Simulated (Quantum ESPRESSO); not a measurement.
# 1T-BiTeBr, 1 layer, stepped through biaxial strain, part 2 of 10

Wanted: a table for 1T-BiTeBr, 1 layer against biaxial strain, and what can be fitted to it.

Quantum ESPRESSO 7.5; plane-wave DFT, PBE, GBRV ultrasoft pseudopotentials.

So far. Step 2 (Variable-cell relaxation of the reference):  The last row is no step: it is a fresh SCF in the final cell with a new plane-wave basis, +0 meV from the row before.

### 3. Relaxation with pw.x, -4 %

File m0.relax.in:

```
&control
  prefix = 'm0.relax'
  outdir = './out'
  pseudo_dir = './pseudo'
  nstep = 40
  forc_conv_thr = 0.0003
  calculation = 'relax'
  tstress = .true.
/
&system
  ibrav = 0
  nat = 3
  ntyp = 3
  ecutwfc = 50
  ecutrho = 250
  occupations = 'smearing'
  smearing = 'fd'
  degauss = 0.002
/
&electrons
  conv_thr = 1e-09
  mixing_beta = 0.4
  electron_maxstep = 120
  mixing_mode = 'plain'
/
&ions
/
ATOMIC_SPECIES
  Br  79.9040  br_pbe_v1.4.uspp.F.UPF
  Bi  208.9804  bi_pbe_v1.uspp.F.UPF
  Te  127.6000  te_pbe_v1.uspp.F.UPF
CELL_PARAMETERS angstrom
  4.16974359360000 0.00000000000000 0.00000000000000
  -2.08487179680000 3.61110387936000 0.00000000000000
  0.00000000000000 0.00000000000000 18.11082310000000
ATOMIC_POSITIONS crystal
  Br  0.666666666700 0.333333333300 0.399134818900
  Bi  0.000000000000 0.000000000000 0.499599541000
  Te  0.333333333300 0.666666666700 0.596225239300
K_POINTS automatic
  12 12 1 0 0 0
```

Started as:

```console
> OMP_NUM_THREADS=1 mpirun -n 4 pw.x -nk 4 -in m0.relax.in > m0.relax.out
```

Log:

```text
[banner, memory and clock lines left out]
Program PWSCF v.7.5 starts
[citation notice left out]

[...]
Message from routine setup:
[...]
bravais-lattice index     =            0
     lattice parameter (alat)  =       7.8797  a.u.
     unit-cell volume          =    1840.2809 (a.u.)^3
     number of atoms/cell      =            3
     number of atomic types    =            3
     number of electrons       =        28.00
     number of Kohn-Sham states=           18
     kinetic-energy cutoff     =      50.0000  Ry
     charge density cutoff     =     250.0000  Ry
     scf convergence threshold =      1.0E-09
     mixing beta               =       0.4000
     number of iterations used =            8  plain     mixing
     energy convergence thresh.=      1.0E-04
     force convergence thresh. =      3.0E-04
     Exchange-correlation= SLA  PW   PBE  PBE
                           (   1   4   3   4   0   0   0)
     nstep                     =           40

[...]
PseudoPot. # 1 for Br read from file:
     ./pseudo/br_pbe_v1.4.uspp.F.UPF
     Pseudo is Ultrasoft + core correction, Zval =  7.0
     Generated by new atomic code, or converted to UPF format
     Using radial grid of  879 points,  6 beta functions with:
                l(1) =   0
                l(2) =   0
                l(3) =   1
                l(4) =   1
                l(5) =   2
                l(6) =   2
     Q(r) pseudized with  8 coefficients,  rinner =    1.100   1.100   1.100
                                                       1.100   1.100

     PseudoPot. # 2 for Bi read from file:
     ./pseudo/bi_pbe_v1.uspp.F.UPF
     Pseudo is Ultrasoft + core correction, Zval = 15.0
     Generated by new atomic code, or converted to UPF format
     Using radial grid of  899 points,  6 beta functions with:
                l(1) =   0
                l(2) =   0
                l(3) =   1
                l(4) =   1
                l(5) =   2
                l(6) =   2
     Q(r) pseudized with  6 coefficients,  rinner =    1.000   1.000   1.000
                                                       1.000   1.000

     PseudoPot. # 3 for Te read from file:
     ./pseudo/te_pbe_v1.uspp.F.UPF
     Pseudo is Ultrasoft + core correction, Zval =  6.0
     Generated by new atomic code, or converted to UPF format
     Using radial grid of  891 points,  5 beta functions with:
                l(1) =   0
                l(2) =   0
                l(3) =   1
                l(4) =   1
                l(5) =   2
     Q(r) pseudized with  6 coefficients,  rinner =    1.800   1.800   1.800
                                                       1.800   1.800

     atomic species   valence    mass     pseudopotential
     Br                7.00    79.90400     Br( 1.00)
     Bi               15.00   208.98040     Bi( 1.00)
     Te                6.00   127.60000     Te( 1.00)

      6 Sym. Ops. (no inversion) found

[...]
number of k points=    19  Fermi-Dirac smearing, width (Ry)=  0.0020
[...]
Dense  grid:   122837 G-vectors     FFT dimensions: (  40,  40, 180)

     Smooth grid:    87917 G-vectors     FFT dimensions: (  36,  36, 160)

     Check: negative core charge=   -0.000001

     Initial potential from superposition of free atoms

     starting charge      26.9997, renormalised to      28.0000

     negative rho (up, down):  4.660E-02 0.000E+00
     Starting wfcs are   17 randomized atomic wfcs +    1 random wfcs

     per-process dynamical memory:    93.5 Mb

     Self-consistent Calculation

     iteration #  1     ecut=    50.00 Ry     beta= 0.40
     Davidson diagonalization with overlap
     ethr =  1.00E-02,  avg # of iterations =  5.9

     negative rho (up, down):  4.452E-02 0.000E+00

     total energy              =    -258.66366860 Ry
     estimated scf accuracy    <       0.31168198 Ry

     iteration #  2     ecut=    50.00 Ry     beta= 0.40
[...]
negative rho (up, down):  4.476E-02 0.000E+00

[...]
total energy              =    -258.65694242 Ry
     estimated scf accuracy    <       0.35215355 Ry

     iteration #  3     ecut=    50.00 Ry     beta= 0.40
[...]
negative rho (up, down):  4.475E-02 0.000E+00

[...]
total energy              =    -258.70859465 Ry
     estimated scf accuracy    <       0.11205448 Ry

     iteration #  4     ecut=    50.00 Ry     beta= 0.40
[...]
negative rho (up, down):  4.481E-02 0.000E+00

[...]
total energy              =    -258.72155874 Ry
     estimated scf accuracy    <       0.00447481 Ry

     iteration #  5     ecut=    50.00 Ry     beta= 0.40
[...]
negative rho (up, down):  4.506E-02 0.000E+00

[...]
total energy              =    -258.72217196 Ry
     estimated scf accuracy    <       0.00059245 Ry

     iteration #  6     ecut=    50.00 Ry     beta= 0.40
[...]
negative rho (up, down):  4.506E-02 0.000E+00

[...]
total energy              =    -258.72226919 Ry
     estimated scf accuracy    <       0.00025456 Ry

[...]
iteration # 10     ecut=    50.00 Ry     beta= 0.40
[...]
negative rho (up, down):  4.508E-02 0.000E+00

[...]
total energy              =    -258.72228242 Ry
     estimated scf accuracy    <       0.00000002 Ry

     iteration # 11     ecut=    50.00 Ry     beta= 0.40
[...]
negative rho (up, down):  4.508E-02 0.000E+00

[...]
total energy              =    -258.72228249 Ry
     estimated scf accuracy    <       0.00000001 Ry

     iteration # 12     ecut=    50.00 Ry     beta= 0.40
[...]
negative rho (up, down):  4.508E-02 0.000E+00

[...]
total energy              =    -258.72228250 Ry
     estimated scf accuracy    <       0.00000001 Ry

     iteration # 13     ecut=    50.00 Ry     beta= 0.40
[...]
negative rho (up, down):  4.507E-02 0.000E+00

[...]
End of self-consistent calculation

          k = 0.0000 0.0000 0.0000 ( 11003 PWs)   bands (ev):

   -24.0998 -24.0998 -24.0810 -24.0756 -24.0756 -16.1496 -13.6947  -9.6958
    -3.6709  -3.3555  -3.3555  -2.1484  -1.8886  -1.8886   0.1030   1.0379
     1.0379   3.4210

[...]
The total energy is F=E-TS. E is the sum of the following terms:
     one-electron contribution =    -637.26076416 Ry
     hartree contribution      =     324.94435201 Ry
     xc contribution           =    -105.23114775 Ry
     ewald contribution        =     158.82527740 Ry

     convergence has been achieved in  13 iterations

     negative rho (up, down):  4.507E-02 0.000E+00

     Forces acting on atoms (cartesian axes, Ry/au):

     atom    1 type  1   force =     0.00000000    0.00000000   -0.01676483
     atom    2 type  2   force =     0.00000000    0.00000000   -0.00831653
     atom    3 type  3   force =     0.00000000    0.00000000    0.02508137

     Total force =     0.031294     Total SCF correction =     0.000063

     Computing stress (Cartesian axis) and pressure

     negative rho (up, down):  4.507E-02 0.000E+00
          total   stress  (Ry/bohr**3)                   (kbar)     P=       14.31
   0.00010791  -0.00000000   0.00000000           15.87       -0.00        0.00
   0.00000000   0.00010791  -0.00000000            0.00       15.87       -0.00
   0.00000000  -0.00000000   0.00007601            0.00       -0.00       11.18

     BFGS Geometry Optimization
     Energy error            =      9.8E-04 Ry
     Gradient error          =      2.5E-02 Ry/Bohr

     number of scf cycles    =   1
     number of bfgs steps    =   0

     energy             new  =    -258.7222824986 Ry

     new trust radius        =       0.0250813669 bohr
     new conv_thr            =       0.0000000010 Ry

ATOMIC_POSITIONS (crystal)
Br               0.6666666667        0.3333333333        0.3986449699
Bi               0.0000000000        0.0000000000        0.4993565416
Te               0.3333333333        0.6666666667        0.5969580877

[...]
NEW-OLD atomic charge density approx. for the potential

     Check: negative core charge=   -0.000001

     negative rho (up, down):  4.485E-02 0.000E+00

     per-process dynamical memory:   100.3 Mb

[...]
!    total energy              =    -258.72316474 Ry
[...]
Total force =     0.025361     Total SCF correction =     0.000035
[...]
number of bfgs steps    =   1
[...]
energy             new  =    -258.7231647418 Ry
[...]
WARNING: bfgs curvature condition failed, Theta= 0.998
     new trust radius        =       0.0275895036 bohr
[...]
!    total energy              =    -258.72396372 Ry
[...]
Total force =     0.019819     Total SCF correction =     0.000006
[...]
number of bfgs steps    =   2
[...]
energy             new  =    -258.7239637202 Ry
[...]
new trust radius        =       0.0413842554 bohr
[...]
!    total energy              =    -258.72484424 Ry
[...]
Total force =     0.013132     Total SCF correction =     0.000005
[...]
number of bfgs steps    =   3
[...]
energy             new  =    -258.7248442385 Ry
[...]
new trust radius        =       0.0620763832 bohr
[...]
!    total energy              =    -258.72544633 Ry
[...]
Total force =     0.008754     Total SCF correction =     0.000019
[...]
number of bfgs steps    =   4
[...]
energy             new  =    -258.7254463312 Ry
[...]
new trust radius        =       0.0150061324 bohr
[...]
!    total energy              =    -258.72552065 Ry
[...]
Total force =     0.006670     Total SCF correction =     0.000014
[...]
number of bfgs steps    =   5
[...]
energy             new  =    -258.7255206526 Ry
[...]
new trust radius        =       0.0158046800 bohr
[...]
!    total energy              =    -258.72558415 Ry
[...]
Total force =     0.001835     Total SCF correction =     0.000007
[...]
number of bfgs steps    =   6
[...]
energy             new  =    -258.7255841495 Ry
[...]
new trust radius        =       0.0034223250 bohr
[...]
Self-consistent Calculation

     iteration #  1     ecut=    50.00 Ry     beta= 0.40
     Davidson diagonalization with overlap
     ethr =  1.00E-06,  avg # of iterations =  3.0

     Threshold (ethr) on eigenvalues was too large:
     Diagonalizing with lowered threshold

     Davidson diagonalization with overlap
     ethr =  7.49E-09,  avg # of iterations =  3.6

     negative rho (up, down):  4.505E-02 0.000E+00

     total energy              =    -258.72558841 Ry
     estimated scf accuracy    <       0.00000152 Ry

[...]
iteration #  8     ecut=    50.00 Ry     beta= 0.40
[...]
negative rho (up, down):  4.504E-02 0.000E+00

[...]
End of self-consistent calculation

          k = 0.0000 0.0000 0.0000 ( 11003 PWs)   bands (ev):

   -24.1604 -24.1604 -24.1389 -24.1322 -24.1322 -15.9505 -13.5898  -9.9007
    -3.7221  -3.1478  -3.1478  -2.1917  -1.7535  -1.7535   0.2264   0.9982
     0.9982   3.3856

          k = 0.0000 0.0962 0.0000 ( 10981 PWs)   bands (ev):

   -24.1607 -24.1587 -24.1380 -24.1333 -24.1324 -15.9233 -13.5384  -9.9289
    -3.7560  -3.4089  -3.2144  -2.4347  -1.8354  -1.7788   0.5587   0.9748
     1.1088   3.4915

[...]
the Fermi energy is    -0.7072 ev

!    total energy              =    -258.72558907 Ry
     estimated scf accuracy    <          5.7E-13 Ry
     smearing contrib. (-TS)   =      -0.00000000 Ry
     internal energy E=F+TS    =    -258.72558907 Ry

     The total energy is F=E-TS. E is the sum of the following terms:
     one-electron contribution =    -623.11080333 Ry
     hartree contribution      =     317.85501227 Ry
     xc contribution           =    -105.16490797 Ry
     ewald contribution        =     151.69510996 Ry

     convergence has been achieved in   8 iterations

     negative rho (up, down):  4.504E-02 0.000E+00

     Forces acting on atoms (cartesian axes, Ry/au):

     atom    1 type  1   force =     0.00000000    0.00000000    0.00009987
     atom    2 type  2   force =     0.00000000   -0.00000000    0.00015865
     atom    3 type  3   force =     0.00000000    0.00000000   -0.00025852

     Total force =     0.000319     Total SCF correction =     0.000001

     Computing stress (Cartesian axis) and pressure

     negative rho (up, down):  4.504E-02 0.000E+00
          total   stress  (Ry/bohr**3)                   (kbar)     P=        6.01
   0.00006168   0.00000000   0.00000000            9.07        0.00        0.00
  -0.00000000   0.00006168   0.00000000           -0.00        9.07        0.00
   0.00000000   0.00000000  -0.00000083            0.00        0.00       -0.12

     Energy error            =      4.9E-06 Ry
     Gradient error          =      2.6E-04 Ry/Bohr

     bfgs converged in   8 scf cycles and   7 bfgs steps
     (criteria: energy <  1.0E-04 Ry, force <  3.0E-04 Ry/Bohr)

     End of BFGS Geometry Optimization

     Final energy             =    -258.7255890700 Ry

     File ./out/m0.relax.bfgs deleted, as requested
Begin final coordinates

ATOMIC_POSITIONS (crystal)
Br               0.6666666667        0.3333333333        0.3942060608
Bi              -0.0000000000       -0.0000000000        0.4998361116
Te               0.3333333333        0.6666666667        0.6009174268
End final coordinates

[...]
```

Wall time 2.8 min (4 MPI ranks of Arm Neoverse V2, shared host); peak memory 0.84 GiB.

The steps of the relaxation:

```csv
step,energy less that of the first step (eV),largest force (eV/Å)
1,0.0000,0.6449
2,-0.0120,0.5024
3,-0.0229,0.3613
4,-0.0349,0.2728
5,-0.0430,0.1814
6,-0.0441,0.1400
7,-0.0449,0.0347
8,-0.0450,0.0066
```

The atoms that moved most (Å):

| atom | dx | dy | dz | length |
| --- | --- | --- | --- | --- |
| Br1 | 0.000 | 0.000 | -0.089 | 0.089 |
| Te3 | 0.000 | 0.000 | 0.085 | 0.085 |

The relaxed structure:

```
CELL_PARAMETERS angstrom
4.16974 0.00000 0.00000
-2.08487 3.61110 0.00000
0.00000 0.00000 18.11082
ATOMIC_POSITIONS crystal
Br 0.66667 0.33333 0.39421
Bi 0.00000 0.00000 0.49984
Te 0.33333 0.66667 0.60092
```

The relaxation lowers the energy by 15 meV an atom.

Read from the output:

* free energy: -3520.1410 eV
* Fermi energy: -0.7072 eV

(Part 2 of 10 ends here.)

[Logs are printed without paths, hosts, clocks, repeated set-up lines and the standing remarks that a program may print on its own settings, such as how far it seeks lower states.]

[Hosts, paths, dates, database ids (printed as entryN), source tags and the programs' standing remarks are cut or masked in the printed files.]

[Maps of the electrostatic potential energy from the unnamed code leave out the sawtooth potential of an applied field or a dipole correction, so their vacuum need not be flat; planar profiles and work functions include it.]
